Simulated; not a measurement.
# Cs on Ti(0001): change of the work function

Wanted: Δφ(θ) for Cs/Ti(0001), starting from the hcp site.

Main program and level: unnamed code; plane-wave DFT, LDA, built-in PAW, in the first sound run; inputs show where later runs differ.

## 1. The structure

The cell holds 4 atoms: 4 Ti. Cell: a = 2.950 Å, b = 2.950 Å, c = 25.027 Å, α = 90.0°, β = 90.0°, γ = 60.0°. Vacuum lies along c.

Coordinates:

```cif
data_structure
_symmetry_space_group_name_H-M 'P 1'
_symmetry_Int_Tables_number 1
_cell_length_a 2.9500
_cell_length_b 2.9500
_cell_length_c 25.0269
_cell_angle_alpha 90.000
_cell_angle_beta 90.000
_cell_angle_gamma 60.000
_cell_volume 188.62
loop_
_atom_site_label
_atom_site_type_symbol
_atom_site_fract_x
_atom_site_fract_y
_atom_site_fract_z
_atom_site_occupancy
Ti1 Ti 0.66667 0.66667 0.35961 1
Ti2 Ti 0.00000 0.00000 0.45320 1
Ti3 Ti 0.66667 0.66667 0.54680 1
Ti4 Ti 0.00000 0.00000 0.64039 1
```

## 2. The clean slab

The bare slab comes first, as the zero from which every change is counted. The two lowest layers are held at bulk places and the upper ones relax. The dipole correction removes the false field that a one-sided slab makes across the periodic vacuum, so each face gets a flat vacuum level of its own.

Contents of input.yaml:

```yaml
crystal:
  lattice:
    - [2.95, 0.0, 0.0]
    - [1.475, 2.5547749412, 0.0]
    - [0.0, 0.0, 25.0269]
  atoms:
    - { symbol: Ti, position: [0.6666666667, 0.6666666667, 0.3596130564] }
    - { symbol: Ti, position: [0.0, 0.0, 0.4532043521] }
    - { symbol: Ti, position: [0.6666666667, 0.6666666667, 0.5467956479] }
    - { symbol: Ti, position: [0.0, 0.0, 0.6403869436] }
kpoints:
  mp_grid: { grid: [12, 12, 1] }
hamiltonian:
  xc: lda
scf:
  occupations: { method: fermi_dirac, width: 0.1 }
  convergence: { dr2_threshold: 1.0e-08 }
efield:
  axis: 3
  dipole_correction: true
  ramp_position: 0.97
  ramp_width: 0.06
relax:
  f_tol: 0.02
  max_steps: 60
  constraints: [{ sites: [0, 1] }]
output:
  write_potential: true
  write_density: true
  volumetric_format: npy
```

The run is started by

```
> dft run input.yaml --threads 4 --pin off --max-ram 12288MiB --backend cpu --events-out ev --progress --plain --runs-dir out
```

Numbers of over 12 decimals in the logs are rounded to 6 here.

What it wrote:

```text
Engine: dft, aarch64-unknown-linux-gnu
Pseudopotentials: kind: paw
Pseudopotential: Ti, paw, valence charge 12, recommended cutoff 420 eV (normal), Ti.paw
Functional definition: SPW92
  exchange = slater_x
  correlation = pw_c
Crystal: 4 atoms, lattice volume = 188.617 Å³
Basis set: ecut = 420 eV, 3611 PW (Γ)
Bands: 29, of which v1, the nominal top of the filled ones, is band 24 counted from 1 (23 counted from 0)
Symmetry: 6 space group operations
k-points: 19 of 144 (time reversal used)
Non-local potential: Ti, projectors of the file, l = 0: 3, l = 1: 2, l = 2: 3, l = 3: 1
PAW form: soft (Blöchl's): semilocal exchange-correlation on the pseudo side does not see the compensation charge
PAW frozen core: Ti, regenerated for the run's functional, and the local potential with it (the file was generated under x = pbe(κ = 0.804, μ = 0.219515), c = pbe(β = 0.066725))
PAW one-centre angular grid: Ti, 590 points (default); XC on 64 Gauss nodes
Initial density: superposition of atomic densities (neutral atoms: chi_scale 0, normalization atom), corrected by the library's trained network
Initial wavefunctions: pseudopotential atomic-orbital guess
Functional: x = slater, c = lda
SCF iter   1: F=—  HF=-9798.902724 eV  |F-HF|=—  |Δ(HF+E_count)|=         —  Δρ=7.47e-3  dr2=6.64e-1  ethr=1.77e-3  p=0.000 e·Å  D=5.72e-14 V/Å  ΔV_dip=-0.00 eV  dr2_dipole=5.81e-6  V_vac-E_F(+/−)=4.39/4.39 eV  ⟨swp⟩=6.8  Hψ=5649  notcnv=0
efield: sawtooth ramp at fractional position 0.9700 (set: `efield.ramp_position`, or a place that a band, a saddle search or an elastic batch's reference lends), width 0.0600; the density the first Hamiltonian is built on has a dipole p = 0.000 e·Å; the dipole correction subtracts the counter field D = 5.72e-14 V/Å, which shifts the + side's vacuum level by -0.00 eV against the − side's; the planar-averaged density in the ramp window peaks in size at 3.0e-5 e/Å³
automatic band count: the SCF goes on with 34 bands, as 29 were too few: the levels above may hold too much charge
preconditioner: auto → LDOS  [metal: Δε(μ)=0.005 eV  Ē_g=2.728 eV  σ=0.100 eV  W_gap=0.01  n_scr=16 (ndim 8)  ℏωp=10.8 eV  f_vac=0.550  D(μ)=8.53/eV (n_scr^D=88)  β→1.0]
SCF iter   2: F=—  HF=-9798.891023 eV  |F-HF|=—  |Δ(HF+E_count)|=   1.17e-2  Δρ=2.16e-3  dr2=1.66e-2  ethr=1.38e-3  p=-0.000 e·Å  D=-9.75e-6 V/Å  ΔV_dip=0.00 eV  dr2_dipole=8.80e-7  V_vac-E_F(+/−)=4.58/4.58 eV  ⟨swp⟩=1.6  Hψ=815  notcnv=0
SCF iter   3: F=—  HF=-9798.889660 eV  |F-HF|=—  |Δ(HF+E_count)|=   1.36e-3  Δρ=8.37e-4  dr2=3.31e-3  ethr=3.47e-5  p=-0.000 e·Å  D=-1.56e-5 V/Å  ΔV_dip=0.00 eV  dr2_dipole=7.38e-8  V_vac-E_F(+/−)=4.57/4.57 eV  ⟨swp⟩=2.2  Hψ=871  notcnv=0
SCF iter   4: F=—  HF=-9798.889439 eV  |F-HF|=—  |Δ(HF+E_count)|=   2.21e-4  Δρ=1.98e-4  dr2=1.33e-4  ethr=6.89e-6  p=0.000 e·Å  D=5.54e-6 V/Å  ΔV_dip=-0.00 eV  dr2_dipole=2.12e-7  V_vac-E_F(+/−)=4.58/4.58 eV  ⟨swp⟩=2.0  Hψ=798  notcnv=0
SCF iter   5: F=—  HF=-9798.889458 eV  |F-HF|=—  |Δ(HF+E_count)|=   1.91e-5  Δρ=8.85e-5  dr2=2.87e-5  ethr=2.76e-7  p=0.000 e·Å  D=5.19e-7 V/Å  ΔV_dip=-0.00 eV  dr2_dipole=3.10e-10  V_vac-E_F(+/−)=4.59/4.59 eV  ⟨swp⟩=2.1  Hψ=871  notcnv=0
SCF iter   6: F=—  HF=-9798.889461 eV  |F-HF|=—  |Δ(HF+E_count)|=   2.72e-6  Δρ=2.73e-5  dr2=1.58e-6  ethr=5.99e-8  p=0.000 e·Å  D=3.28e-6 V/Å  ΔV_dip=-0.00 eV  dr2_dipole=3.58e-11  V_vac-E_F(+/−)=4.59/4.59 eV  ⟨swp⟩=2.1  Hψ=821  notcnv=0
SCF iter   7: F=—  HF=-9798.889489 eV  |F-HF|=—  |Δ(HF+E_count)|=   2.85e-5  Δρ=7.42e-6  dr2=1.69e-7  ethr=3.28e-9  p=0.000 e·Å  D=2.19e-6 V/Å  ΔV_dip=-0.00 eV  dr2_dipole=7.22e-10  V_vac-E_F(+/−)=4.59/4.59 eV  ⟨swp⟩=2.1  Hψ=844  notcnv=0
SCF iter   8: F=—  HF=-9798.889489 eV  |F-HF|=—  |Δ(HF+E_count)|=   6.35e-8  Δρ=2.68e-6  dr2=2.63e-8  ethr=3.51e-10  p=0.000 e·Å  D=1.32e-6 V/Å  ΔV_dip=-0.00 eV  dr2_dipole=9.13e-11  V_vac-E_F(+/−)=4.59/4.59 eV  ⟨swp⟩=2.2  Hψ=850  notcnv=0
SCF iter   9: F=-9798.889489 eV  HF=-9798.889489 eV  |F-HF|=1.27e-9  |Δ(HF+E_count)|=   2.52e-9  Δρ=9.12e-7  dr2=2.30e-9  ethr=2.08e-11  p=0.000 e·Å  D=3.77e-7 V/Å  ΔV_dip=-0.00 eV  dr2_dipole=7.09e-11  V_vac-E_F(+/−)=4.59/4.59 eV  ⟨swp⟩=9.1  Hψ=3773  notcnv=0
SCF 1 converged in 9 iterations: F = -9798.889489 eV  dr2 = 2.30e-9
  greatest PAW one-centre occupation: 0.999 electrons in one spin orbital (limit 2), on the Ti atom at site 2 (counted from 0), in its partial waves of l = 0
relax step   1: F+E_penalty+E_count = -9798.88948946 eV  Δ(F+E_penalty+E_count) = +0.000e0 eV  max|allowed force component| = 9.280e-1 eV/Å  Δτ_max = 0.0000 Å  (9 SCF iters, accepted)
Bands: 34, of which v1, the nominal top of the filled ones, is band 24 counted from 1 (23 counted from 0)
Initial density: handed on by an earlier stage of this run
Initial wavefunctions: those handed on with the density
SCF iter   1: F=—  HF=-9799.178012 eV  |F-HF|=—  |Δ(HF+E_count)|=         —  Δρ=1.52e-2  dr2=2.77e0  ethr=3.10e-3  p=-0.000 e·Å  D=-6.15e-7 V/Å  ΔV_dip=0.00 eV  dr2_dipole=2.45e-2  V_vac-E_F(+/−)=4.63/4.63 eV  ⟨swp⟩=4.7  Hψ=1839  notcnv=0
efield: sawtooth ramp at fractional position 0.9700 (set: `efield.ramp_position`, or a place that a band, a saddle search or an elastic batch's reference lends), width 0.0600; the density the first Hamiltonian is built on has a dipole p = -0.000 e·Å; the dipole correction subtracts the counter field D = -6.15e-7 V/Å, which shifts the + side's vacuum level by +0.00 eV against the − side's; the planar-averaged density in the ramp window peaks in size at 8.2e-6 e/Å³
preconditioner: auto → LDOS  [metal: Δε(μ)=0.036 eV  Ē_g=2.838 eV  σ=0.100 eV  W_gap=0.09  n_scr=16 (ndim 8)  ℏωp=10.8 eV  f_vac=0.560  D(μ)=7.52/eV (n_scr^D=74)  β→1.0]
SCF iter   2: F=—  HF=-9799.077386 eV  |F-HF|=—  |Δ(HF+E_count)|=   1.01e-1  Δρ=7.61e-3  dr2=6.57e-1  ethr=3.10e-3  p=0.017 e·Å  D=1.61e-2 V/Å  ΔV_dip=-0.40 eV  dr2_dipole=1.55e-1  V_vac-E_F(+/−)=4.22/4.62 eV  ⟨swp⟩=2.1  Hψ=1122  notcnv=0
SCF iter   3: F=—  HF=-9799.031735 eV  |F-HF|=—  |Δ(HF+E_count)|=   4.57e-2  Δρ=2.02e-3  dr2=4.57e-2  ethr=1.37e-3  p=0.006 e·Å  D=6.16e-3 V/Å  ΔV_dip=-0.15 eV  dr2_dipole=7.40e-3  V_vac-E_F(+/−)=4.45/4.61 eV  ⟨swp⟩=2.0  Hψ=970  notcnv=0
SCF iter   4: F=—  HF=-9799.028042 eV  |F-HF|=—  |Δ(HF+E_count)|=   3.69e-3  Δρ=9.67e-4  dr2=5.82e-3  ethr=9.53e-5  p=0.006 e·Å  D=5.69e-3 V/Å  ΔV_dip=-0.14 eV  dr2_dipole=1.68e-3  V_vac-E_F(+/−)=4.46/4.61 eV  ⟨swp⟩=2.1  Hψ=892  notcnv=0
[...]
SCF iter   4: F=—  HF=-9799.042158 eV  |F-HF|=—  |Δ(HF+E_count)|=   3.27e-3  Δρ=6.63e-4  dr2=2.35e-3  ethr=9.22e-5  p=0.006 e·Å  D=6.14e-3 V/Å  ΔV_dip=-0.15 eV  dr2_dipole=1.99e-5  V_vac-E_F(+/−)=4.45/4.61 eV  ⟨swp⟩=2.0  Hψ=791  notcnv=0
SCF iter   5: F=—  HF=-9799.041955 eV  |F-HF|=—  |Δ(HF+E_count)|=   2.03e-4  Δρ=2.14e-4  dr2=3.24e-4  ethr=4.90e-6  p=0.005 e·Å  D=4.91e-3 V/Å  ΔV_dip=-0.12 eV  dr2_dipole=1.07e-4  V_vac-E_F(+/−)=4.48/4.61 eV  ⟨swp⟩=2.1  Hψ=896  notcnv=0
SCF iter   6: F=—  HF=-9799.041934 eV  |F-HF|=—  |Δ(HF+E_count)|=   2.04e-5  Δρ=7.06e-5  dr2=3.98e-5  ethr=6.75e-7  p=0.004 e·Å  D=4.20e-3 V/Å  ΔV_dip=-0.11 eV  dr2_dipole=2.38e-7  V_vac-E_F(+/−)=4.50/4.61 eV  ⟨swp⟩=2.0  Hψ=812  notcnv=0
SCF iter   7: F=—  HF=-9799.041935 eV  |F-HF|=—  |Δ(HF+E_count)|=   2.04e-7  Δρ=3.81e-5  dr2=1.03e-5  ethr=8.29e-8  p=0.004 e·Å  D=3.71e-3 V/Å  ΔV_dip=-0.09 eV  dr2_dipole=1.66e-6  V_vac-E_F(+/−)=4.52/4.61 eV  ⟨swp⟩=2.1  Hψ=842  notcnv=0
SCF iter   8: F=—  HF=-9799.041938 eV  |F-HF|=—  |Δ(HF+E_count)|=   3.71e-6  Δρ=1.08e-5  dr2=1.82e-6  ethr=2.15e-8  p=0.004 e·Å  D=3.52e-3 V/Å  ΔV_dip=-0.09 eV  dr2_dipole=5.38e-7  V_vac-E_F(+/−)=4.52/4.61 eV  ⟨swp⟩=2.1  Hψ=815  notcnv=0
SCF iter   9: F=—  HF=-9799.041961 eV  |F-HF|=—  |Δ(HF+E_count)|=   2.22e-5  Δρ=4.20e-6  dr2=4.45e-8  ethr=3.79e-9  p=0.004 e·Å  D=3.47e-3 V/Å  ΔV_dip=-0.09 eV  dr2_dipole=3.68e-12  V_vac-E_F(+/−)=4.52/4.61 eV  ⟨swp⟩=2.2  Hψ=800  notcnv=0
SCF iter  10: F=-9799.041961 eV  HF=-9799.041961 eV  |F-HF|=5.18e-9  |Δ(HF+E_count)|=   4.17e-8  Δρ=1.36e-6  dr2=3.19e-9  ethr=2.08e-11  p=0.004 e·Å  D=3.46e-3 V/Å  ΔV_dip=-0.09 eV  dr2_dipole=1.27e-10  V_vac-E_F(+/−)=4.52/4.61 eV  ⟨swp⟩=9.9  Hψ=4071  notcnv=0
SCF 3 converged in 10 iterations: F = -9799.041961 eV  dr2 = 3.19e-9
relax step   3: F+E_penalty+E_count = -9799.04196060 eV  Δ(F+E_penalty+E_count) = -1.427e-2 eV  max|allowed force component| = 1.696e-1 eV/Å  Δτ_max = 0.1944 Å  (10 SCF iters, accepted)
SCF iter   1: F=—  HF=-9799.078874 eV  |F-HF|=—  |Δ(HF+E_count)|=         —  Δρ=8.96e-3  dr2=1.62e0  ethr=3.10e-3  p=0.004 e·Å  D=3.46e-3 V/Å  ΔV_dip=-0.09 eV  dr2_dipole=2.60e-1  V_vac-E_F(+/−)=4.52/4.61 eV  ⟨swp⟩=3.5  Hψ=1435  notcnv=0
efield: sawtooth ramp at fractional position 0.9700 (set: `efield.ramp_position`, or a place that a band, a saddle search or an elastic batch's reference lends), width 0.0600; the density the first Hamiltonian is built on has a dipole p = 0.004 e·Å; the dipole correction subtracts the counter field D = 3.46e-3 V/Å, which shifts the + side's vacuum level by -0.09 eV against the − side's; the planar-averaged density in the ramp window peaks in size at 1.2e-6 e/Å³
preconditioner: auto → LDOS  [metal: Δε(μ)=0.017 eV  Ē_g=2.822 eV  σ=0.100 eV  W_gap=0.04  n_scr=16 (ndim 8)  ℏωp=10.8 eV  f_vac=0.561  D(μ)=7.61/eV (n_scr^D=74)  β→1.0]
SCF iter   2: F=—  HF=-9799.050350 eV  |F-HF|=—  |Δ(HF+E_count)|=   2.85e-2  Δρ=3.05e-3  dr2=9.10e-2  ethr=3.10e-3  p=0.002 e·Å  D=1.93e-3 V/Å  ΔV_dip=-0.05 eV  dr2_dipole=3.92e-3  V_vac-E_F(+/−)=4.57/4.62 eV  ⟨swp⟩=1.1  Hψ=800  notcnv=0
SCF iter   3: F=—  HF=-9799.047971 eV  |F-HF|=—  |Δ(HF+E_count)|=   2.38e-3  Δρ=1.17e-3  dr2=1.12e-2  ethr=1.90e-4  p=0.003 e·Å  D=3.12e-3 V/Å  ΔV_dip=-0.08 eV  dr2_dipole=2.07e-3  V_vac-E_F(+/−)=4.54/4.61 eV  ⟨swp⟩=1.7  Hψ=669  notcnv=0
SCF iter   4: F=—  HF=-9799.047373 eV  |F-HF|=—  |Δ(HF+E_count)|=   5.98e-4  Δρ=1.37e-4  dr2=1.71e-4  ethr=2.33e-5  p=0.003 e·Å  D=3.15e-3 V/Å  ΔV_dip=-0.08 eV  dr2_dipole=1.24e-5  V_vac-E_F(+/−)=4.53/4.61 eV  ⟨swp⟩=2.0  Hψ=792  notcnv=0
SCF iter   5: F=—  HF=-9799.047359 eV  |F-HF|=—  |Δ(HF+E_count)|=   1.42e-5  Δρ=5.63e-5  dr2=4.36e-5  ethr=3.57e-7  p=0.004 e·Å  D=3.38e-3 V/Å  ΔV_dip=-0.08 eV  dr2_dipole=9.40e-6  V_vac-E_F(+/−)=4.53/4.61 eV  ⟨swp⟩=1.9  Hψ=828  notcnv=0
SCF iter   6: F=—  HF=-9799.047352 eV  |F-HF|=—  |Δ(HF+E_count)|=   6.33e-6  Δρ=2.01e-5  dr2=1.98e-6  ethr=9.09e-8  p=0.004 e·Å  D=3.56e-3 V/Å  ΔV_dip=-0.09 eV  dr2_dipole=1.22e-9  V_vac-E_F(+/−)=4.52/4.61 eV  ⟨swp⟩=1.6  Hψ=686  notcnv=0
SCF iter   7: F=—  HF=-9799.047379 eV  |F-HF|=—  |Δ(HF+E_count)|=   2.68e-5  Δρ=6.91e-6  dr2=3.04e-7  ethr=4.12e-9  p=0.004 e·Å  D=3.69e-3 V/Å  ΔV_dip=-0.09 eV  dr2_dipole=7.97e-8  V_vac-E_F(+/−)=4.52/4.61 eV  ⟨swp⟩=2.4  Hψ=1044  notcnv=0
SCF iter   8: F=—  HF=-9799.047379 eV  |F-HF|=—  |Δ(HF+E_count)|=   2.93e-8  Δρ=2.53e-6  dr2=2.42e-8  ethr=6.34e-10  p=0.004 e·Å  D=3.72e-3 V/Å  ΔV_dip=-0.09 eV  dr2_dipole=4.82e-11  V_vac-E_F(+/−)=4.52/4.61 eV  ⟨swp⟩=2.5  Hψ=943  notcnv=0
SCF iter   9: F=-9799.047379 eV  HF=-9799.047379 eV  |F-HF|=1.22e-10  |Δ(HF+E_count)|=   1.31e-8  Δρ=9.52e-7  dr2=3.06e-9  ethr=2.08e-11  p=0.004 e·Å  D=3.73e-3 V/Å  ΔV_dip=-0.09 eV  dr2_dipole=3.33e-10  V_vac-E_F(+/−)=4.52/4.61 eV  ⟨swp⟩=9.5  Hψ=3845  notcnv=0
SCF 4 converged in 9 iterations: F = -9799.047379 eV  dr2 = 3.06e-9
relax step   4: F+E_penalty+E_count = -9799.04737921 eV  Δ(F+E_penalty+E_count) = -5.419e-3 eV  max|allowed force component| = 1.084e-2 eV/Å  Δτ_max = 0.0523 Å  (9 SCF iters, accepted)
NSCF: frozen V_eff on 19 k-points
the band table was solved once a step of the walk had ended and its energy, with any forces and stress, was formed, with the checks that follow a solve (2948 applications of the Hamiltonian). They found nothing against the state; the energy, forces and stress were not computed again (output.eigenvalues in the input reference)
SCF converged after 9 iterations
Free energy (F): -9799.047379 eV
Harris-Foulkes:  -9799.047379 eV  (|F-HF|=1.22e-10)
Internal energy: -9798.797908 eV  (E = F + TS)
E sigma→0 (E₀):  -9798.922644 eV
Entropy (-TS):   -0.249471 eV (-62.368 meV/atom)
Fermi energy:    2.046181 eV
Dipole field:    D = 0.003759 V/Å  (p = 0.003918 e·Å, saw-weighted, corrected)
Work function:   Φ+ = 4.5180 eV   Φ− = 4.6121 eV
Levels:          The Fermi level and band energies are counted from a zero that moves with the ramp; work functions are not
--- Per-component energies (eV) ---
  E_band       = -1159.536361
  E_kinetic    = 1087.527584
  E_local      = -52013.286083  (includes V_loc(G=0)·N_el)
  E_nonlocal   = 50.635644
  E_hartree    = 25443.105268
  E_xc         = -383.645124
  E_vxc        = -482.638436  (∫ρ·V_xc dr)
  E_paw        = -3996.771350  (= ΣΔE_a)
  E_vpaw       = -687.997368  (= ΣTr[D̂ρ^β])
  E_aug_tail   = 0.000394  (compensation charges beyond the density's cutoff)
  E_efield     = 0.000007  (sawtooth field / dipole correction)
  E_vefield    = 0.018289  (∫n·V_field dr)
  E_ewald      = 20012.331949
  E_core_change = 1.303801  (= ΣΔE_core)
  E_smearing   = -0.249471  (= −TS)
  E_closure    = -0.000000  (closes the sum)
  Σ components = -9799.047379   (vs F -9799.047379, Δ=0.00e0)
--- Forces (eV/Å), atoms counted from 1 ---
  atom   1  Ti    -0.00000000     0.00000000     0.94802412
  atom   2  Ti     0.00000000    -0.00000000    -0.96403427
  atom   3  Ti     0.00000000     0.00000000     0.01083740
  atom   4  Ti    -0.00000000    -0.00000000     0.00509882
  max |Σ_I F_I| component: 7.39e-5 eV/Å
--- Band table (eV; the first three rows and the last of 19) ---
  k-point 0: bands = [... 20 lower, 1.8458, 2.0389, 2.5097, 2.5709, 2.5709, 2.6418, 2.6418, 2.8344, ... 6 higher]
  k-point 1: bands = [... 20 lower, 1.7705, 2.0130, 2.3332, 2.3973, 2.5503, 2.6660, 2.6716, 2.7468, ... 6 higher]
  k-point 2: bands = [... 20 lower, 1.5042, 1.7656, 1.9068, 2.1848, 2.3092, 2.5117, 2.8364, 2.8484, ... 6 higher]
  k-point 18: bands = [... 20 lower, 0.8350, 1.2762, 1.3725, 2.0225, 2.0412, 2.1444, 2.1913, 2.3245, ... 6 higher]
--- Relaxed structure (4 steps of the walk, 4 accepted, 0 SCFs on fresh bases) ---
  F+E_penalty+E_count = -9799.04737921 eV   max|allowed force component| = 1.084e-2 eV/Å
  atoms:
    - { symbol: Ti, position: [0.666667, 0.666667, 0.3596130564] }
    - { symbol: Ti, position: [0.0, 0.0, 0.4532043521] }
    - { symbol: Ti, position: [0.666667, 0.666667, 0.544082] }
    - { symbol: Ti, position: [0, 0, 0.626913] }
```

It took 11 s on 4 threads of Arm Neoverse V1, shared host; peak memory 0.48 GiB; 43 s of CPU time.

The steps of the relaxation:

| step | energy less that of the first step (eV) | largest force component (eV/Å) |
| --- | --- | --- |
| 1 | 0.0000 | 0.9280 |
| 2 | -0.1382 | 0.2329 |
| 3 | -0.1525 | 0.1696 |
| 4 | -0.1579 | 0.0108 |

The run keeps the 6 symmetry operations that it works with, so distortions that break them were not tested.

The atoms that moved most (Å):

| atom | dx | dy | dz | length |
| --- | --- | --- | --- | --- |
| Ti4 | 0.000 | 0.000 | -0.337 | 0.337 |
| Ti3 | 0.000 | 0.000 | -0.068 | 0.068 |

Final coordinates:

```xyz
4
Lattice="2.9500 0.0000 0.0000 1.4750 2.5548 0.0000 0.0000 0.0000 25.0269" Properties=species:S:1:pos:R:3
Ti    2.9500    1.7032    9.0000
Ti    0.0000    0.0000   11.3423
Ti    2.9500    1.7032   13.6167
Ti    0.0000    0.0000   15.6897
```

Numbers from this step:

```
energy at zero smearing        : -9798.9226 eV
work function, upper face      : 4.518 eV
work function, lower face      : 4.612 eV
dipole along the normal        : 0.003918 e·Å
step between the vacuum levels : -0.09408 eV
```

Running mean over 2.342 Å of the planar mean; the ramp of the sawtooth is left out. Table of electron's electrostatic potential energy less the Fermi level by z:

z (Å), electron's electrostatic potential energy less the Fermi level (eV) and a bar from the least value:
```
      3.5       4.61 ##############################
      4.0       4.61 ##############################
      4.5       4.61 ##############################
      5.0       4.59 ##############################
      5.5       4.55 ##############################
      6.0       4.43 ##############################
      6.5       4.08 #############################
      7.0       3.10 ##########################
      7.5       0.60 ####################
      8.0      -2.93 ############
      8.5      -5.69 ######
      9.0      -6.54 ###
      9.5      -6.51 ####
     10.0      -6.39 ####
     10.5      -6.34 ####
     11.0      -6.37 ####
     11.5      -6.50 ####
     12.0      -6.77 ###
     12.5      -6.88 ###
     13.0      -6.72 ###
     13.5      -6.61 ###
     14.0      -7.27 ##
     14.5      -8.01 
     15.0      -7.91 
     15.5      -7.11 ##
     16.0      -6.28 ####
     16.5      -4.18 #########
     17.0      -0.77 #################
     17.5       2.29 ########################
     18.0       3.73 ############################
     18.5       4.25 #############################
     19.0       4.43 ##############################
     19.5       4.49 ##############################
     20.0       4.51 ##############################
     20.5       4.52 ##############################
     21.0       4.52 ##############################
     21.5       4.52 ##############################
```

The relaxation took 4 steps and lowered the energy by 0.16 eV; the largest force on the free atoms ends at 0.011 eV/Å.

The work function of the upper face is 4.52 eV.

(Part 1 of 5 ends here.)

[Logs are printed without paths, hosts, clocks, repeated set-up lines and the standing remarks that a program may print on its own settings, such as how far it seeks lower states.]

[Hosts, paths, dates, database ids (printed as entryN), source tags and the programs' standing remarks are cut or masked in the printed files.]

[Maps of the electrostatic potential energy from the program leave out the sawtooth potential of an applied field or a dipole correction, so their vacuum need not be flat; planar profiles and work functions include it.]
